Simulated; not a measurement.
# TiO2 monolayer (2H): phonon inputs changed, part 2 of 2

Aim: a phonon run on TiO2 monolayer (2H) at the usual settings, then tests of other inputs against it.

DFT LDA, scalar-relativistic, plane waves, PAW.

So far, highest frequency on the path or at a solved wavevector (cm⁻¹): step 2 (phonons on a q mesh) 748.

### 3. Test: Gaussian smearing 0.3 eV

The change under test: Gaussian smearing 0.3 eV. Smearing changes how the states near the Fermi level or the gap screen a displacement. Against the base run the input also has a 2×2×1 q mesh and no Raman tensors.

File input.yaml:

```yaml
crystal:
  lattice:
    - [2.8240035933, 0.0, 0.0]
    - [-1.4120017967, 2.4456588521, 0.0]
    - [0.0, 0.0, 28.7]
  atoms:
    - { symbol: Ti, position: [0.3333333333, 0.6666666667, 0.3484320557] }
    - { symbol: O, position: [0.6666666667, 0.3333333333, 0.3871158937] }
    - { symbol: O, position: [0.6666666667, 0.3333333333, 0.3097482178] }
  periodic: [true, true, false]
kpoints:
  mp_grid: { grid: [12, 12, 1] }
hamiltonian:
  xc: lda
scf:
  occupations: { method: gaussian, width: 0.3 }
output:
  eigenvalues: true
phonons:
  method: dfpt
  dielectric: true
  qmesh: [2, 2, 1]
  temperatures: { t_max: 1000, t_step: 50 }
  qpath:
    path:
      - [0.0, 0.0, 0.0]
      - [0.5, 0.0, 0.0]
      - [0.33333333, 0.33333333, 0.0]
      - [0.0, 0.0, 0.0]
    npoints: 10
  isolated: true
```

Command:

```console
dft run input.yaml --threads 8 --pin off --max-ram 14336MiB --backend cpu --events-out ev --progress --plain --runs-dir out
```

Numbers of over 12 decimals in the logs are rounded to 6 here.

Log:

```text
Warning: phonons: the dynamical matrix that this run interpolates holds no multipole term above the dipole-dipole one, and a site of this crystal is no centre of inversion, so its interpolated transverse optical and acoustic branches and sound speeds can stay off near Gamma, and the density of states and the thermodynamics with them. What a run solves at a wave vector of phonons.qpoints, Gamma apart, where the deck admits one, is free of this, and under fd what a larger phonons.supercell samples
Warning: phonons.dielectric: true without phonons.rigid_motions: the static dielectric tensor ε⁰ will be withheld (ε∞, Z* and the rows of modes are given); for a crystal or a slab, whose only rigid motions are the translations, set phonons.rigid_motions: translations
Warning: crystal.symmetry: narrowed to the stabiliser of the run's FFT grids — unitary ops 12 → 6. A phonons.method: dfpt run fills in the rows of the dynamical matrix that it does not solve by its symmetry operations, which is exact only for operations that map its FFT grids onto themselves: filled in by any other, the frequencies could depend on the order in which like atoms are typed, or, by more than the grids' own error, on where the crystal sits among the grids' points. Excluded: 6 operations. The run can therefore solve more perturbations, solve them on more k-points, or both, and cost more. [rest of the remark cut]
Engine: dft, x86_64-unknown-linux-gnu
Pseudopotentials: kind: paw
Pseudopotential: Ti, paw, valence charge 12, recommended cutoff 420 eV (normal), Ti.paw
Pseudopotential: O, paw, valence charge 6, recommended cutoff 420 eV (normal), O.paw
Functional definition: SPW92
  exchange = slater_x
  correlation = pw_c
Crystal: 3 atoms, lattice volume = 198.218 Å³
Basis set: ecut = 420 eV, 3899 PW (Γ), exchange–correlation on 40×40×384 points (8 copies of the dense FFT grid, shifted against one another)
Bands: 16, of which v1, the nominal top of the filled ones, is band 12 counted from 1 (11 counted from 0)
Symmetry: 12 space group operations
k-points: 43 of 144 (irreducible under 2 space group operations, time reversal used)
Non-local potential: Ti, projectors of the file, l = 0: 3, l = 1: 2, l = 2: 3, l = 3: 1
Non-local potential: O, projectors of the file, l = 0: 2, l = 1: 2, l = 2: 1
PAW form: soft (Blöchl's): semilocal exchange-correlation on the pseudo side does not see the compensation charge
PAW frozen core: Ti, regenerated for the run's functional, and the local potential with it (the file was generated under x = pbe(κ = 0.804, μ = 0.219515), c = pbe(β = 0.066725))
PAW frozen core: O, regenerated for the run's functional, and the local potential with it (the file was generated under x = pbe(κ = 0.804, μ = 0.219515), c = pbe(β = 0.066725))
[...]
SCF iter   2: F=—  HF=-3563.297656 eV  |F-HF|=—  |Δ(HF+E_count)|=   6.26e-3  Δρ=9.65e-3  dr2=2.08e-1  ethr=4.48e-4  ⟨swp⟩=3.0  Hψ=1765  notcnv=0
SCF iter   3: F=—  HF=-3563.265651 eV  |F-HF|=—  |Δ(HF+E_count)|=   3.20e-2  Δρ=3.08e-3  dr2=1.10e-2  ethr=4.48e-4  ⟨swp⟩=3.1  Hψ=1304  notcnv=0
SCF iter   4: F=—  HF=-3563.263808 eV  |F-HF|=—  |Δ(HF+E_count)|=   1.84e-3  Δρ=8.66e-4  dr2=4.82e-4  ethr=4.60e-5  ⟨swp⟩=3.3  Hψ=1396  notcnv=0
SCF iter   5: F=—  HF=-3563.263815 eV  |F-HF|=—  |Δ(HF+E_count)|=   6.26e-6  Δρ=1.39e-4  dr2=1.26e-5  ethr=2.01e-6  ⟨swp⟩=3.2  Hψ=1419  notcnv=0
SCF iter   6: F=—  HF=-3563.263829 eV  |F-HF|=—  |Δ(HF+E_count)|=   1.48e-5  Δρ=3.32e-5  dr2=8.68e-7  ethr=5.24e-8  ⟨swp⟩=3.2  Hψ=1388  notcnv=0
SCF iter   7: F=—  HF=-3563.263909 eV  |F-HF|=—  |Δ(HF+E_count)|=   7.96e-5  Δρ=2.49e-6  dr2=6.83e-9  ethr=3.62e-9  ⟨swp⟩=3.4  Hψ=1458  notcnv=0
SCF iter   8: F=—  HF=-3563.263909 eV  |F-HF|=—  |Δ(HF+E_count)|=   5.01e-8  Δρ=1.08e-6  dr2=1.05e-9  ethr=2.84e-11  ⟨swp⟩=3.8  Hψ=1691  notcnv=0
SCF iter   9: F=—  HF=-3563.263909 eV  |F-HF|=—  |Δ(HF+E_count)|=   1.88e-9  Δρ=4.89e-7  dr2=2.85e-10  ethr=4.38e-12  ⟨swp⟩=3.1  Hψ=1445  notcnv=0
SCF iter  10: F=-3563.263909 eV  HF=-3563.263909 eV  |F-HF|=1.18e-11  |Δ(HF+E_count)|=   1.99e-9  Δρ=1.36e-7  dr2=1.71e-11  ethr=1.00e-12  ⟨swp⟩=15.1  Hψ=5872  notcnv=0
SCF 1 converged in 10 iterations: F = -3563.263909 eV  dr2 = 1.71e-11
[...]
Step failed. What follows is not a result of the run: it is the report of the last solve that finished, which converged after 10 SCF iterations.
Free energy (F): -3563.263909 eV
Harris-Foulkes:  -3563.263909 eV  (|F-HF|=1.18e-11)
Internal energy: -3563.262749 eV  (E = F + TS)
E sigma→0 (E₀):  -3563.263329 eV
Entropy (-TS):   -0.001160 eV (-0.387 meV/atom)
Fermi energy:    -8.270620 eV
--- Per-component energies (eV) ---
  E_band       = -617.618845
  E_kinetic    = 622.412910
  E_local      = -47721.098509  (includes V_loc(G=0)·N_el)
  E_nonlocal   = 107.644361
  E_hartree    = 23462.338381
  E_xc         = -242.591192
  E_vxc        = -309.320433  (∫ρ·V_xc dr)
  E_paw        = -1291.015881  (= ΣΔE_a)
  E_vpaw       = -241.939277  (= ΣTr[D̂ρ^β])
  E_aug_tail   = 0.005121  (compensation charges beyond the density's cutoff)
  E_ewald      = 21498.522267
  E_core_change = 0.519793  (= ΣΔE_core)
  E_smearing   = -0.001160  (= −TS)
  E_closure    = -0.000000  (closes the sum)
  Σ components = -3563.263909   (vs F -3563.263909, Δ=0.00e0)
--- Band table (eV; the first three rows and the last of 43) ---
  k-point 0: bands = [... 8 lower, -11.9355, -10.5099, -10.5099, -9.1974, -5.6245, -4.3849, -4.3849, -4.3725]
  k-point 1: bands = [... 8 lower, -11.8397, -10.7097, -10.6251, -9.0863, -5.8641, -4.4423, -4.4067, -4.2887]
  k-point 2: bands = [... 8 lower, -11.5747, -11.1321, -10.9153, -8.9519, -6.4320, -4.4916, -4.4620, -4.1461]
  k-point 42: bands = [... 8 lower, -11.9554, -11.1716, -10.9610, -9.0992, -7.7118, -5.1187, -3.9209, -3.7768]
End of that report.
Error: Γ-DFPT ε∞ and Z* are undefined for a ground state with partly filled bands, as here, since free carriers in a crystal screen a static homogeneous field. In a gapped crystal the cause is smearing tails, as with the default Fermi–Dirac width of 0.1 eV at gaps under some 2 eV. If the crystal has a gap, set `scf.occupations.method: fixed`, or, in a phonon run without `phonons.dynamical_quadrupoles`, leave `phonons [...]
```

Elapsed: 3.5 s, on 8 threads of Intel Xeon 6975P-C (Granite Rapids), shared host; peak memory 0.62 GiB.

The run ended with an error after its SCF cycle had converged; no result of it is taken.

### 4. Test: symmetry off

The change under test: symmetry off. The result should not change, only the cost. Against the base run the input also has no Raman tensors and no q mesh.

File input.yaml:

```yaml
crystal:
  lattice:
    - [2.8240035933, 0.0, 0.0]
    - [-1.4120017967, 2.4456588521, 0.0]
    - [0.0, 0.0, 28.7]
  atoms:
    - { symbol: Ti, position: [0.3333333333, 0.6666666667, 0.3484320557] }
    - { symbol: O, position: [0.6666666667, 0.3333333333, 0.3871158937] }
    - { symbol: O, position: [0.6666666667, 0.3333333333, 0.3097482178] }
  symmetry: { detect: false }
  periodic: [true, true, false]
kpoints:
  mp_grid: { grid: [12, 12, 1] }
hamiltonian:
  xc: lda
scf:
  occupations: { method: fixed }
output:
  eigenvalues: true
phonons:
  method: dfpt
  dielectric: true
```

Log:

```text
[...]
Crystal: 3 atoms, lattice volume = 198.218 Å³
Basis set: ecut = 420 eV, 3899 PW (Γ), exchange–correlation on 40×40×384 points (8 copies of the dense FFT grid, shifted against one another)
Bands: 16, of which v1, the nominal top of the filled ones, is band 12 counted from 1 (11 counted from 0)
Symmetry: 1 space group operations
k-points: 74 of 144 (time reversal used)
[...]
SCF iter   1: F=—  HF=-3563.291490 eV  |F-HF|=—  |Δ(HF+E_count)|=         —  Δρ=9.05e-3  dr2=1.06e-1  ethr=1.77e-3  ⟨swp⟩=7.4  Hψ=7883  notcnv=0  defer=137
[...]
SCF iter  12: F=-3563.263810 eV  HF=-3563.263810 eV  |F-HF|=2.86e-11  |Δ(HF+E_count)|=  4.64e-11  Δρ=1.27e-7  dr2=3.35e-11  ethr=1.00e-12  ⟨swp⟩=18.3  Hψ=11425  notcnv=0
SCF 1 converged in 12 iterations: F = -3563.263810 eV  dr2 = 3.35e-11
[...]
Bands: 13, of which v1, the nominal top of the filled ones, is band 12 counted from 1 (11 counted from 0)
k-points: 72 of 144 (time reversal used)
[...]
Eigensolver: Dense (72 Hₖ)
SCF iter   1: F=—  HF=-3563.267245 eV  |F-HF|=—  |Δ(HF+E_count)|=         —  Δρ=2.48e-4  dr2=2.49e-5  ethr=1.00e-1
[...]
SCF iter   6: F=-3563.267237 eV  HF=-3563.267237 eV  |F-HF|=5.06e-10  |Δ(HF+E_count)|=   5.15e-7  Δρ=3.39e-6  dr2=8.02e-9  ethr=2.22e-9
SCF 1 converged in 6 iterations: F = -3563.267237 eV  dr2 = 8.02e-9
[...]
SCF converged after 12 iterations
Free energy (F): -3563.263810 eV
[...]
Internal energy: -3563.263810 eV  (E = F + TS)
E sigma→0 (E₀):  -3563.263810 eV
Fermi energy:    -8.890099 eV
[...]
--- Band table (eV; the first three rows and the last of 74) ---
  k-point 0: bands = [... 8 lower, -11.9366, -10.5108, -10.5108, -9.1977, -5.6259, -4.3864, -4.3864, -4.3739]
  k-point 1: bands = [... 8 lower, -11.8408, -10.7106, -10.6260, -9.0866, -5.8655, -4.4439, -4.4082, -4.2902]
  k-point 2: bands = [... 8 lower, -11.5757, -11.1329, -10.9163, -8.9522, -6.4334, -4.4932, -4.4636, -4.1477]
  k-point 73: bands = [... 8 lower, -12.1027, -11.8696, -10.4548, -9.0924, -7.1875, -4.7586, -4.6826, -3.5179]
[...]
k mesh reduced under 1 symmetry operation, with k and −k counted as one. Each operation leaves every solved perturbation unchanged. A smaller set is not used because the run's symmetry group and k mesh have no further operation
  ASR residual: 2.282e-4 → 0.000e0 eV/Å²; symmetrization residual: 3.724e-6 eV/Å²
  ASR residual per site (eV/Å²): 1.59e-4 2.28e-4 1.39e-4
  Γ frequencies (cm⁻¹): -307.32 -307.32 0.00 0.00 0.00 442.84 442.84 638.51 748.15
  ε∞ (high-frequency dielectric tensor):
        1.967672    -0.000003    -0.000001
       -0.000003     1.967675     0.000007
       -0.000001     0.000007     1.117436
[...]
2.210041    -0.000008    -0.000002
       -0.000008     2.210046     0.000015
       -0.000002     0.000015     0.268209
[...]
Born effective charges Z* (e; rows j = field, columns β = displacement):
    site 0:
         4.91897    0.00010    0.00004
        -0.00006    4.91937    0.00002
         0.00005   -0.00003    0.63722
    site 1:
        -2.45941   -0.00012   -0.00015
         0.00004   -2.45970    0.00026
         0.00004    0.00092   -0.31862
    site 2:
        -2.45956    0.00002    0.00012
         0.00002   -2.45968   -0.00028
        -0.00008   -0.00089   -0.31860
  Z* charge neutrality: 1.061e-3 e pre-enforcement
  solved inside a basis spanned on kpoints, on 12×12×1 k-points, its susceptibility summed on 16×16×1: ε∞ is read to err by 4.2e-3, Z* by 1.7e-2 e (field_mesh: kpoints solves on kpoints); Z* is corrected for what the basis lacks
  optical modes at Γ without the LO–TO term, one row a degenerate level:
      ω (cm⁻¹)  modes    IR ((D/Å)²/amu)
       -307.32      1             0.0000
       -307.32      1             0.0000
        442.84      1            29.1119
        442.84      1            29.1083
        638.51      1             0.4885
        748.15      1             0.0000
```

It took 49 s on 8 threads; peak memory 1.4 GiB.

This step gave:

| Property | Result |
| --- | --- |
| sum-rule residual before enforcement | 2.28e-4 eV/Å² |
| miss of the charge sum rule | 0.001061 e |
| estimated error of the dielectric tensor | 0.004193 |
| estimated error of the Born charges | 0.01721 e |

Without the LO-TO term. Patterns of degenerate modes are one choice out of their space. Modes at Γ, with each element's share of the kinetic energy (negative means imaginary):

| mode | frequency (cm⁻¹) | symmetry | Ti % | O % |
| --- | --- | --- | --- | --- |
| 1 | -307.3 | E'' | 0 | 100 |
| 2 | -307.3 | E'' | 0 | 100 |
| 3 | 0.0 | acoustic | 60 | 40 |
| 4 | 0.0 | acoustic | 60 | 40 |
| 5 | 0.0 | acoustic | 60 | 40 |
| 6 | 442.8 | E' | 40 | 60 |
| 7 | 442.8 | E' | 40 | 60 |
| 8 | 638.5 | A2'' | 40 | 60 |
| 9 | 748.1 | A1' | 0 | 100 |

Displacements in mode 1 (-307.3 cm⁻¹), the largest set to 1:
```
Ti1  0.00  0.00  0.00
O2   0.05  1.00  0.00
O3  -0.05 -1.00  0.00
```

Displacements in mode 6 (442.8 cm⁻¹), the largest set to 1:
```
Ti1  0.29  0.67  0.00
O2  -0.44 -1.00  0.00
O3  -0.44 -1.00  0.00
```

With symmetry off the modes at Γ move by less than 0.1 cm⁻¹.

### 5. Test: a smaller cell

The change under test: a smaller cell. A smaller cell should stiffen most modes. Against the base run the input also has a 2×2×1 q mesh, no Raman tensors and a cap on SCF iterations.

File input.yaml:

```yaml
crystal:
  lattice:
    - [2.6828034136, 0.0, 0.0]
    - [-1.3414017068, 2.3233759095, 0.0]
    - [0.0, 0.0, 27.265]
  atoms:
    - { symbol: Ti, position: [0.3333333333, 0.6666666667, 0.3484320557] }
    - { symbol: O, position: [0.6666666667, 0.3333333333, 0.3871158937] }
    - { symbol: O, position: [0.6666666667, 0.3333333333, 0.3097482178] }
  periodic: [true, true, false]
kpoints:
  mp_grid: { grid: [12, 12, 1] }
hamiltonian:
  xc: lda
scf:
  occupations: { method: fixed }
  max_iter: 70
output:
  eigenvalues: true
phonons:
  method: dfpt
  dielectric: true
  qmesh: [2, 2, 1]
  temperatures: { t_max: 1000, t_step: 50 }
  qpath:
    path:
      - [0.0, 0.0, 0.0]
      - [0.5, 0.0, 0.0]
      - [0.33333333, 0.33333333, 0.0]
      - [0.0, 0.0, 0.0]
    npoints: 10
  isolated: true
```

Log:

```text
[...]
Crystal: 3 atoms, lattice volume = 169.947 Å³
Basis set: ecut = 420 eV, 3373 PW (Γ), exchange–correlation on 36×36×384 points (8 copies of the dense FFT grid, shifted against one another)
Bands: 16, of which v1, the nominal top of the filled ones, is band 12 counted from 1 (11 counted from 0)
Symmetry: 12 space group operations
k-points: 43 of 144 (irreducible under 2 space group operations, time reversal used)
[...]
SCF iter   1: F=—  HF=-3562.704517 eV  |F-HF|=—  |Δ(HF+E_count)|=         —  Δρ=8.16e-3  dr2=7.73e-2  ethr=1.77e-3  ⟨swp⟩=7.5  Hψ=4782  notcnv=0  defer=77
[...]
SCF iter  10: F=-3562.686391 eV  HF=-3562.686391 eV  |F-HF|=4.68e-11  |Δ(HF+E_count)|=  8.50e-11  Δρ=1.35e-7  dr2=2.05e-11  ethr=1.00e-12  ⟨swp⟩=18.3  Hψ=7898  notcnv=0
SCF 1 converged in 10 iterations: F = -3562.686391 eV  dr2 = 2.05e-11
[...]
Bands: 13, of which v1, the nominal top of the filled ones, is band 12 counted from 1 (11 counted from 0)
k-points: 42 of 144 (irreducible under 2 space group operations, time reversal used)
[...]
Eigensolver: Dense (42 Hₖ)
SCF iter   1: F=—  HF=-3562.690084 eV  |F-HF|=—  |Δ(HF+E_count)|=         —  Δρ=2.82e-4  dr2=2.58e-5  ethr=1.00e-1
[...]
SCF iter   5: F=-3562.690075 eV  HF=-3562.690075 eV  |F-HF|=4.26e-10  |Δ(HF+E_count)|=   1.01e-8  Δρ=3.00e-6  dr2=4.32e-9  ethr=9.97e-10
SCF 1 converged in 5 iterations: F = -3562.690075 eV  dr2 = 4.32e-9
[...]
NSCF: frozen V_eff on 19 k-points
[...]
SCF converged after 10 iterations
Free energy (F): -3562.686391 eV
[...]
Internal energy: -3562.686391 eV  (E = F + TS)
E sigma→0 (E₀):  -3562.686391 eV
Fermi energy:    -8.769694 eV
[...]
--- Band table (eV; the first three rows and the last of 43) ---
  k-point 0: bands = [... 8 lower, -12.3553, -10.6647, -10.6647, -9.2686, -4.9999, -3.4634, -3.4634, -3.3761]
  k-point 1: bands = [... 8 lower, -12.2294, -10.9214, -10.8044, -9.1023, -5.2608, -3.5148, -3.4184, -3.2972]
  k-point 2: bands = [... 8 lower, -11.8808, -11.4221, -11.1547, -8.9014, -5.9264, -3.5217, -3.4935, -3.1259]
  k-point 42: bands = [... 8 lower, -12.1448, -11.2097, -11.0571, -8.9990, -7.5176, -4.2501, -2.7610, -2.5190]
[...]
ASR residual: 9.759e-5 → 0.000e0 eV/Å²; symmetrization residual: 7.048e-6 eV/Å²
[...]
ASR residual per site (eV/Å²): 9.76e-5 2.33e-5 2.27e-5
  Γ frequencies (cm⁻¹): -262.55 -262.55 0.00 0.00 0.00 598.26 598.26 768.95 877.20
  ε∞ (high-frequency dielectric tensor):
        1.962266     0.000000    -0.000000
        0.000000     1.962266    -0.000000
       -0.000000    -0.000000     1.121608
[...]
2.087809     0.000000    -0.000000
        0.000000     2.087809    -0.000000
       -0.000000    -0.000000     0.263850
[...]
Born effective charges Z* (e; rows j = field, columns β = displacement):
    site 0:
         4.99980    0.00000   -0.00000
        -0.00000    4.99980   -0.00000
        -0.00000   -0.00000    0.68715
    site 1:
        -2.49990   -0.00000    0.00000
         0.00000   -2.49990   -0.00000
         0.00000    0.00000   -0.34358
    site 2:
        -2.49990    0.00000    0.00000
        -0.00000   -2.49990    0.00000
         0.00000   -0.00000   -0.34358
  Z* charge neutrality: 1.400e-3 e pre-enforcement
[...]
optical modes at Γ without the LO–TO term, one row a degenerate level:
      ω (cm⁻¹)  modes    IR ((D/Å)²/amu)
       -262.55      2             0.0000
        598.26      2            60.1444
        768.95      1             0.5680
        877.20      1             0.0000
--- Phonons (arbitrary-q DFPT): 2 irreducible q on the 2×2×1 mesh ---
[...]
interpolated dispersion: 31 rows × 9 modes
[...]
```

Elapsed: 46 s, on 8 threads; peak memory 0.89 GiB.

The run finished. A setting was moved off its sound value on purpose, so it serves as a test and not as the result.

The fault put into the input: a cell 5 % too short on each side.

### 6. What came out

| Quantity | Value |
| --- | --- |
| highest optical mode at the zone centre (no LO-TO term), base | 748 cm⁻¹ |
| lowest optical zone-centre mode, base | -307 cm⁻¹ |
| highest optical mode at the zone centre (no LO-TO term), symmetry off | 748 cm⁻¹ |
| lowest optical zone-centre mode, symmetry off | -307 cm⁻¹ |

What this shows: Of the tests that ran, the largest move (155.4 cm⁻¹) comes with a smaller cell. With Gaussian smearing 0.3 eV the run ended with an error. With symmetry off the modes at Γ move by less than 0.1 cm⁻¹. With a smaller cell the modes at Γ move by up to 155.4 cm⁻¹, and the result is not to be trusted. The base run itself has imaginary modes: it ran to its end, but the structure is not a minimum. In a sheet or slab the interpolated bending branch near Γ is rough, since the rotational sum rule isn't imposed. Dielectric tensors refer to the cell with its vacuum. The starting cell was built on a prototype and not taken from a measurement. These are harmonic frequencies at zero temperature: anharmonic shifts, linewidths and thermal expansion are left out.

[Logs are printed without paths, hosts, clocks, repeated set-up lines and the standing remarks that a program may print on its own settings, such as how far it seeks lower states.]

[Hosts, paths, dates, database ids (printed as entryN), source tags and the programs' standing remarks are cut or masked in the printed files.]
